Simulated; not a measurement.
## Ionisation potential and electron affinity of MoS2 (2H monolayer)

How far do hybrids and GW move each band edge of MoS2 (2H monolayer) on an absolute scale?

Main program and level: unnamed code; density functionals and G0W0, plane waves, PAW, Coulomb interaction cut off across the vacuum.

**1. Set-up**

The cell holds 3 atoms: 1 Mo and 2 S. Cell: a = 3.117 Å, b = 3.117 Å, c = 29.500 Å, α = 90.0°, β = 90.0°, γ = 120.0°. Vacuum lies along c.

The structure was relaxed with PBEsol-D3(BJ). The runs that relaxed it are not among those shown. The default PAW set here is soft_2. Its files were made with PBE. The Coulomb interaction is cut off across the vacuum.

**2. PBEsol, 9×9×1 mesh**

The cheap functional maps the bands first; the places of the edges decide which points the dearer methods must see.

This step: DFT, PBEsol, plane waves, PAW.

Input file input.yaml:

```yaml
crystal:
  lattice:
    - [3.1166799325, 0.0, 0.0]
    - [-1.5583399662, 2.699123997, 0.0]
    - [0.0, 0.0, 29.5]
  atoms:
    - { symbol: Mo, position: [0.3333333333, 0.6666666667, 0.5] }
    - { symbol: S, position: [0.6666666667, 0.3333333333, 0.5530285341] }
    - { symbol: S, position: [0.6666666667, 0.3333333333, 0.4469714659] }
  periodic: [true, true, false]
kpoints:
  mp_grid: { grid: [9, 9, 1] }
  band_path:
    path:
      - [0, 0, 0]
      - [0.5, 0, 0]
      - [0.3333333333333, 0.3333333333333, 0]
      - [0, 0, 0]
    npoints: 10
hamiltonian:
  xc: pbesol
scf:
  occupations: { method: fermi_dirac, width: 0.02 }
  n_extra_bands: 5
output:
  eigenvalues: true
  write_density: true
  write_potential: true
  elf: true
  volumetric_format: npy
```

Command:

```bash
> dft run input.yaml --threads 3 --pin off --max-ram 92160MiB --backend cuda --events-out ev --progress --plain --runs-dir out --devices 1 --max-vram 13GiB
```

Numbers of over 12 decimals in the logs are rounded to 6 here.

Log:

```text
scf.n_extra_bands = 5 over 13 filled bands (N_el = 26.0): the run solves 18 bands
GPUs: using 1 of 1 available (devices: 1).
Engine: dft, x86_64-unknown-linux-gnu
Pseudopotentials: kind: paw
Pseudopotential: Mo, paw, valence charge 14, recommended cutoff 420 eV (normal), Mo.paw
Pseudopotential: S, paw, valence charge 6, recommended cutoff 420 eV (normal), S.paw
Functional definition: PBEsol
  exchange = pbesol_x
  correlation = pbesol_c
device memory: the entry about to start is reckoned to put 1.6 GiB on a device that reports 43.4 GiB free (of which the cap on the GPU budget leaves the run 13.0 GiB)
GPU FFT provider: cuFFT
GPU libraries: cuBLAS 13.8.2, cuFFT 12.4.0, cuSOLVER 12.3.4
Crystal: 3 atoms, lattice volume = 248.163 Å³
Basis set: ecut = 420 eV, 4803 PW (Γ)
Bands: 18, of which v1, the nominal top of the filled ones, is band 13 counted from 1 (12 counted from 0)
Symmetry: 12 space group operations
Space group: P-6m2 (ITA 187), of the structure as read, at distance tolerance 6.3e-5 Å
k-points: 12 of 81 (time reversal used)
Non-local potential: Mo, projectors of the file, l = 0: 3, l = 1: 2, l = 2: 2, l = 3: 1
Non-local potential: S, projectors of the file, l = 0: 2, l = 1: 2, l = 2: 2
PAW form: soft (Blöchl's): semilocal exchange-correlation on the pseudo side does not see the compensation charge
PAW frozen core: Mo, regenerated for the run's functional, and the local potential with it (the file was generated under x = pbe(κ = 0.804, μ = 0.219515), c = pbe(β = 0.066725))
PAW frozen core: S, regenerated for the run's functional, and the local potential with it (the file was generated under x = pbe(κ = 0.804, μ = 0.219515), c = pbe(β = 0.066725))
PAW one-centre angular grid: Mo, 590 points (default); XC on 64 Gauss nodes
PAW one-centre angular grid: S, 110 points (default); XC on 64 Gauss nodes
Initial density: superposition of atomic densities (neutral atoms: chi_scale 0, normalization atom), corrected by the library's trained network
Initial wavefunctions: pseudopotential atomic-orbital guess
GPU buffer pool allocated for 115200 grid points (all kernels)
GPU transforms: local potential and band sums: pruned to the plane-wave sphere, on 24×24×200
Functional: x = pbesol(κ = 0.804, μ = 0.123457), c = pbesol(β = 0.046)
SCF iter   1: F=—  HF=-6670.133621 eV  |F-HF|=—  |Δ(HF+E_count)|=         —  Δρ=3.44e-3  dr2=4.02e-2  ethr=1.77e-3  ⟨swp⟩=17.5  Hψ=2353  notcnv=0
preconditioner: auto → none  [insulator: Δε(μ)=1.896 eV  Ē_g=9.005 eV  σ=0.020 eV  W_gap=1.00  n_scr=16 (ndim 8)  ℏωp=10.0 eV  f_vac=0.761  D(μ)=0.00/eV (n_scr^D=0)  ε∞_Penn≈2.2]
SCF iter   2: F=—  HF=-6670.157438 eV  |F-HF|=—  |Δ(HF+E_count)|=   2.38e-2  Δρ=4.62e-3  dr2=1.67e-1  ethr=1.55e-4  ⟨swp⟩=4.8  Hψ=664  notcnv=0  defer=12
SCF iter   3: F=—  HF=-6670.135271 eV  |F-HF|=—  |Δ(HF+E_count)|=   2.22e-2  Δρ=1.33e-3  dr2=4.48e-3  ethr=1.55e-4  ⟨swp⟩=3.6  Hψ=423  notcnv=0  defer=12
SCF iter   4: F=—  HF=-6670.136458 eV  |F-HF|=—  |Δ(HF+E_count)|=   1.19e-3  Δρ=3.35e-4  dr2=1.74e-4  ethr=1.72e-5  ⟨swp⟩=2.6  Hψ=489  notcnv=0  defer=12
SCF iter   5: F=—  HF=-6670.136608 eV  |F-HF|=—  |Δ(HF+E_count)|=   1.51e-4  Δρ=6.23e-5  dr2=1.39e-5  ethr=6.70e-7  ⟨swp⟩=3.5  Hψ=460  notcnv=0  defer=12
SCF iter   6: F=—  HF=-6670.136608 eV  |F-HF|=—  |Δ(HF+E_count)|=   5.62e-7  Δρ=1.99e-5  dr2=1.89e-6  ethr=5.35e-8  ⟨swp⟩=2.8  Hψ=410  notcnv=0  defer=12
SCF iter   7: F=-6670.136608 eV  HF=-6670.136608 eV  |F-HF|=1.62e-8  |Δ(HF+E_count)|=   7.60e-8  Δρ=6.25e-6  dr2=7.81e-8  ethr=3.85e-10  ⟨swp⟩=13.4  Hψ=1233  notcnv=0
SCF 1 converged in 7 iterations: F = -6670.136608 eV  dr2 = 7.81e-8
[...]
device memory: the entry about to start is reckoned to put 1.6 GiB on a device that reports 51.1 GiB free (of which the cap on the GPU budget leaves the run 13.0 GiB)
NSCF: frozen V_eff on 31 k-points, pencils in batches of 32, up to order 80
WARN: The output density's exchange-correlation potential varies sharply where the density is thin. Do not read a vacuum level from v_tot or v_xc, or from such a field of the output density. On a cell that repeats whose density bears no net charge and no dipole along the vacuum's axis use v_es (v_loc + v_h of the components); under efield.dipole_correction with no amplitude use v_es + v_field, which holds any externa [...]
SCF converged after 7 iterations
Free energy (F): -6670.136608 eV
Harris-Foulkes:  -6670.136608 eV  (|F-HF|=1.62e-8)
Internal energy: -6670.136608 eV  (E = F + TS)
E sigma→0 (E₀):  -6670.136608 eV
Fermi energy:    -4.988154 eV
--- Per-component energies (eV) ---
  E_band       = -576.456234
  E_kinetic    = 657.634585
  E_local      = -45021.510592  (includes V_loc(G=0)·N_el)
  E_nonlocal   = 201.463112
  E_hartree    = 22072.897801
  E_xc         = -376.064971
  E_vxc        = -405.045525  (∫ρ·V_xc dr)
  E_paw        = -4311.980102  (= ΣΔE_a)
  E_vpaw       = -154.814855  (= ΣTr[D̂ρ^β])
  E_aug_tail   = 0.000033  (compensation charges beyond the density's cutoff)
  E_ewald      = 20107.090329
  E_core_change = 0.333198  (= ΣΔE_core)
  E_smearing   = -0.000000  (= −TS)
  E_closure    = 0.000000  (closes the sum)
  Σ components = -6670.136608   (vs F -6670.136608, Δ=0.00e0)
--- Band table (eV; the first three rows and the last of 12) ---
  k-point 0: bands = [... 9 lower, -7.8757, -7.3524, -7.3524, -6.1021, -2.9844, -2.9844, -2.7225, -2.7225, ... 1 higher]
  k-point 1: bands = [... 9 lower, -8.3198, -7.6533, -7.0170, -6.1760, -3.2439, -3.1994, -2.9397, -2.6615, ... 1 higher]
  k-point 2: bands = [... 9 lower, -8.2603, -7.7791, -7.1946, -6.6075, -3.7532, -3.3441, -3.0273, -2.0570, ... 1 higher]
  k-point 11: bands = [... 9 lower, -9.5139, -8.9437, -8.1764, -5.9358, -4.0394, -2.9305, -2.1764, -0.7002, ... 1 higher]
```

Elapsed: 6.3 s, on 1 × NVIDIA H100 80GB HBM3 (shared by 6 runs) with 3 threads of AMD EPYC 7R13 (Zen 3), shared host; peak memory 0.96 GiB.

The column dr2 measures how far the density is from self-consistency, as an energy; F and HF (Harris–Foulkes) agree once it is small.

Numbers from this step:

- filled bands: 13
- gap: 1.896 eV
- valence top at: K
- conduction bottom at: K
- least direct gap: 1.896 eV
- cell height: 29.5 Å
- thickness between outer atoms: 3.129 Å
- ionisation potential (top face): 5.936 eV
- electron affinity (top face): 4.039 eV

The gap is direct, at (0.333, 0.333, 0.000).

The planar mean of the electrostatic potential energy by height above the sheet's middle:

| height above the sheet's middle (Å) | planar mean of the electrostatic potential energy (eV) |
| --- | --- |
| -5 | -0.00132 |
| -4 | -0.0251 |
| -3 | -0.576 |
| -2 | -10.7 |
| -1 | -12.7 |
| 0 | -25.1 |
| 1 | -12.7 |
| 2 | -10.7 |
| 3 | -0.576 |
| 4 | -0.0251 |
| 5 | -0.00132 |

**3. HSE06, 9×9×1 mesh**

HSE06 mixes in a quarter of exact exchange at short range. Exchange couples all pairs of k points, which makes a full band path dear, so levels are read on the mesh and at chosen points.

This step: DFT, HSE06, plane waves, PAW.

Input file input.yaml:

```yaml
crystal:
  lattice:
    - [3.1166799325, 0.0, 0.0]
    - [-1.5583399662, 2.699123997, 0.0]
    - [0.0, 0.0, 29.5]
  atoms:
    - { symbol: Mo, position: [0.3333333333, 0.6666666667, 0.5] }
    - { symbol: S, position: [0.6666666667, 0.3333333333, 0.5530285341] }
    - { symbol: S, position: [0.6666666667, 0.3333333333, 0.4469714659] }
  periodic: [true, true, false]
kpoints:
  mp_grid: { grid: [9, 9, 1] }
  band_path:
    path: [[0.0, 0.0, 0.0], [0.5, 0.0, 0.0], [0.3333333333, 0.3333333333, 0.0]]
    npoints: 1
hamiltonian:
  xc: hse06
scf:
  occupations: { method: fixed }
  n_extra_bands: 5
output:
  eigenvalues: true
```

Log:

```text
[...]
GPUs: using 1 of 1 available (devices: 1).
[...]
davidson cushion auto → on  (no smearing: the cushion is to keep the highest requested band from converging to the state above it; pin scf.eigensolver.cushion to override)
[...]
GPU FFT provider: cuFFT
GPU libraries: cuBLAS 13.8.2, cuFFT 12.4.0, cuSOLVER 12.3.4
Crystal: 3 atoms, lattice volume = 248.163 Å³
Basis set: ecut = 420 eV, 4803 PW (Γ)
Bands: 18, of which v1, the nominal top of the filled ones, is band 13 counted from 1 (12 counted from 0)
[... 1 set-up line left out ...]
[...]
k-points: 12 of 81 (time reversal used)
[...]
GPU buffer pool allocated for 115200 grid points (all kernels)
[...]
SCF iter   1: F=—  HF=-6762.751963 eV  |F-HF|=—  |Δ(HF+E_count)|=         —  Δρ=2.71e-3  dr2=7.77e-3  ethr=1.77e-3  ⟨swp⟩=12.2  Hψ=1165  notcnv=0
[...]
NSCF: frozen V_eff on 3 k-points
hybrid SCF converged: 2 outer / 9 inner (+5 warm-up), last move |dexx| = 1.72e-7 eV, tail = 1.06e-7 eV
Stability not checked: this state was not tested for a lower state beside it, because the functional holds exact exchange (a hybrid, or Hartree-Fock), whose exchange loop this test does not read (fock_operator; see scf.lower_state_search)
Free energy (F): -6765.823063 eV
Frozen-core exchange: fock
[...]
Internal energy: -6765.823063 eV  (E = F + TS)
E sigma→0 (E₀):  -6765.823063 eV
Fermi energy:    -6.318658 eV
[...]
--- Band table (eV; the first three rows and the last of 12) ---
  k-point 0: bands = [... 9 lower, -8.6234, -7.9342, -7.9342, -6.5497, -2.6308, -2.6308, -2.3884, -2.3884, ... 1 higher]
  k-point 1: bands = [... 9 lower, -9.1001, -8.2710, -7.6488, -6.6444, -2.9501, -2.8395, -2.6321, -2.2712, ... 1 higher]
  k-point 2: bands = [... 9 lower, -8.9588, -8.4998, -7.8793, -7.1286, -3.5023, -3.0799, -2.6384, -1.5931, ... 1 higher]
  k-point 11: bands = [... 9 lower, -10.4760, -9.7581, -9.0065, -6.3187, -3.9249, -2.5028, -1.7689, -0.0579, ... 1 higher]
  the weakly bound empty levels are not read free of the cell's end (exact_exchange)
```

Run time: 14 s. Hardware: 1 × NVIDIA H100 80GB HBM3 (shared by 6 runs) with 3 threads; peak memory 1.6 GiB.

Numbers from this step:

| Item | Value |
| --- | --- |
| gap | 2.394 eV |
| valence top at | K |
| conduction bottom at | K |
| least direct gap | 2.394 eV |
| cell height | 29.5 Å |
| thickness between outer atoms | 3.129 Å |
| ionisation potential (top face) | 6.319 eV |
| electron affinity (top face) | 3.925 eV |
| exact-exchange fraction | 0.25 |

The gap stands +0.50 eV against PBEsol.

**4. G0W0@PBEsol, 212 bands, 9×9×1 mesh**

Now the one-shot GW correction: screening in the RPA, then the self-energy of the levels asked for.

This step: G0W0 on PBEsol, plane waves, PAW.

input.yaml: that of step 3 with these lines changed.

```diff
@@ -12,11 +12,11 @@
   mp_grid: { grid: [9, 9, 1] }
-  band_path:
-    path: [[0.0, 0.0, 0.0], [0.5, 0.0, 0.0], [0.3333333333, 0.3333333333, 0.0]]
-    npoints: 1
 hamiltonian:
-  xc: hse06
+  xc: pbesol
 scf:
   occupations: { method: fixed }
-  n_extra_bands: 5
-output:
-  eigenvalues: true
+gw:
+  n_empty_bands: 199
+  ecut_chi: 50
+  qp_bands: [v2, c2]
+  qp_kpoints: band_edges
+  screening: { model: contour_deformation }
```

Log:

```text
GPUs: using 1 of 1 available (devices: 1).
[...]
GPU FFT provider: cuFFT
GPU libraries: cuBLAS 13.8.2, cuFFT 12.4.0, cuSOLVER 12.3.4
Crystal: 3 atoms, lattice volume = 248.163 Å³
Basis set: ecut = 420 eV, 4803 PW (Γ)
Bands: 17, of which v1, the nominal top of the filled ones, is band 13 counted from 1 (12 counted from 0)
[... 1 set-up line left out ...]
[...]
k-points: 12 of 81 (time reversal used)
[...]
1    15     -3.1995   -13.7423    -3.8357   -18.6121  0.7370    -2.1337    -2.1654  root
[...]
11    12     -8.1766   -19.9780     2.9690   -16.9115  0.6966    -8.2745    -8.2741  root
    11    13     -5.9359   -19.2342     0.6562   -18.8715  0.7330    -5.6438    -5.6424  root
    11    14     -4.0395   -16.1551    -3.4371   -20.6788  0.7311    -2.9208    -2.9529  root
    11    15     -2.9306   -12.5251    -4.1366   -17.6780  0.7345    -1.8810    -1.9143  root
[key lines of the parts left out:]
SCF converged after 7 iterations
Free energy (F): -6670.136608 eV
Fermi energy:    -5.935946 eV
```

Wall time 19 s (1 × NVIDIA H100 80GB HBM3 (shared by 6 runs) with 3 threads); peak memory 1.4 GiB.

Numbers from this step:

```
bands summed                                 : 212
plane waves in the screening matrix          : 197
G0W0 gap on the mesh                         : 2.624 eV
k of the valence top                         : 0.3333, 0.3333, 0
k of the conduction bottom                   : 0.1111, 0.2222, 0
starting gap on the mesh                     : 1.896 eV
least direct G0W0 gap on the computed points : 2.690 eV
```

The gap on the mesh goes from 1.90 eV to 2.62 eV, a correction of +0.73 eV, though a band edge has moved to another state.

**5. G0W0@PBEsol, 494 bands, 9×9×1 mesh**

Another rung: the empty bands reach about as high as the screening cutoff, so the two stay in balance.

input.yaml: that of step 4 with these lines changed.

```diff
@@ -16,5 +16,6 @@
   occupations: { method: fixed }
+  convergence: { dr2_threshold: 1.0e-10 }
 gw:
-  n_empty_bands: 199
-  ecut_chi: 50
+  n_empty_bands: 481
+  ecut_chi: 90.0
   qp_bands: [v2, c2]
```

Log:

```text
GPUs: using 1 of 1 available (devices: 1).
[...]
GPU FFT provider: cuFFT
GPU libraries: cuBLAS 13.8.2, cuFFT 12.4.0, cuSOLVER 12.3.4
Crystal: 3 atoms, lattice volume = 248.163 Å³
Basis set: ecut = 420 eV, 4803 PW (Γ)
Bands: 17, of which v1, the nominal top of the filled ones, is band 13 counted from 1 (12 counted from 0)
[... 1 set-up line left out ...]
[...]
k-points: 12 of 81 (time reversal used)
[...]
1    15     -3.1995   -13.7423    -4.1198   -18.6121  0.7312    -2.4343    -2.4495  root
[...]
11    12     -8.1765   -19.9781     2.6969   -16.9116  0.6917    -8.5514    -8.5461  root
    11    13     -5.9360   -19.2343     0.3709   -18.8715  0.7275    -5.9278    -5.9278  root
    11    14     -4.0396   -16.1552    -3.7362   -20.6788  0.7244    -3.2371    -3.2521  root
    11    15     -2.9306   -12.5251    -4.3790   -17.6780  0.7296    -2.1389    -2.1568  root
[key lines of the parts left out:]
SCF converged after 10 iterations
Free energy (F): -6670.136608 eV
Fermi energy:    -5.935975 eV
```

The job ended after 60 s (1 × NVIDIA H100 80GB HBM3 (shared by 6 runs) with 3 threads; peak memory 2.1 GiB; 88 s of CPU time).

This step gave:

```yaml
bands_summed: 494
plane_waves_in_the_screening_matrix: 519
g0w0_gap_on_the_mesh: 2.649 eV
k_of_the_valence_top: 0.3333, 0.3333, 0
k_of_the_conduction_bottom: 0.1111, 0.2222, 0
starting_gap_on_the_mesh: 1.896 eV
least_direct_g0w0_gap_on_the_computed_points: 2.676 eV
```

Against the run with 9×9×1 mesh, 199 empty bands, screening to 50 eV, the gap moves by +0.03 eV.

**6. Edges on one scale**

Energies in eV below the vacuum level of the top face. Times are wall times on 1 × NVIDIA H100 80GB HBM3 (shared by 6 runs) with 3 threads of AMD EPYC 7R13 (Zen 3), shared host, good to a factor of about two.

| level | mesh | ionisation potential | electron affinity | difference | time |
| --- | --- | --- | --- | --- | --- |
| PBEsol | 9×9×1 | 5.94 | 4.04 | 1.90 | 6.3 s |
| HSE06 | 9×9×1 | 6.32 | 3.92 | 2.39 | 14 s |
| G0W0@PBEsol, 212 bands | 9×9×1 | 5.64 | 3.02 | 2.62 | 19 s |
| G0W0@PBEsol, 494 bands | 9×9×1 | 5.93 | 3.28 | 2.65 | 60 s |

**7. What came out**

| Item | Value |
| --- | --- |
| PBEsol | IP 5.94 eV, EA 4.04 eV |
| HSE06 | IP 6.32 eV, EA 3.92 eV |
| G0W0@PBEsol, 494 bands (short of the band limit) | IP 5.93 eV, EA 3.28 eV |
| estimated G0W0 limit | IP 6.14 eV, EA 3.47 eV |
| known limits | not at the basis limit; coarse mesh for a sheet; no spin-orbit coupling |

**Reading.** From 212 to 494 bands the ionisation potential grows by +0.29 eV while the gap changes by +0.03 eV. A line in one over the bands estimates limits of 6.14 eV and 3.47 eV. Absolute G0W0 levels, the valence edge above all, usually converge more slowly with bands than the gap, and all values hold for this one mesh. The mesh in the plane is coarse for a sheet; gap and any exciton binding can still move on denser ones. The many-body steps are scalar-relativistic: spin-orbit coupling is not in them.

[Paths, hosts, dates, memory and timing lines, banners, echoed tables and standing remarks are left out of the program output.]

[Logs are printed without paths, hosts, clocks, repeated set-up lines and the standing remarks that a program may print on its own settings, such as how far it seeks lower states.]

[Runs of the session that timed out or met a known fault of the program may be left out.]

[Cells called generated may have been cut or substituted from an entry of the Crystallography Open Database or the Materials Project.]

[Hosts, paths, dates, database ids (printed as entryN), source tags and the programs' standing remarks are cut or masked in the printed files.]
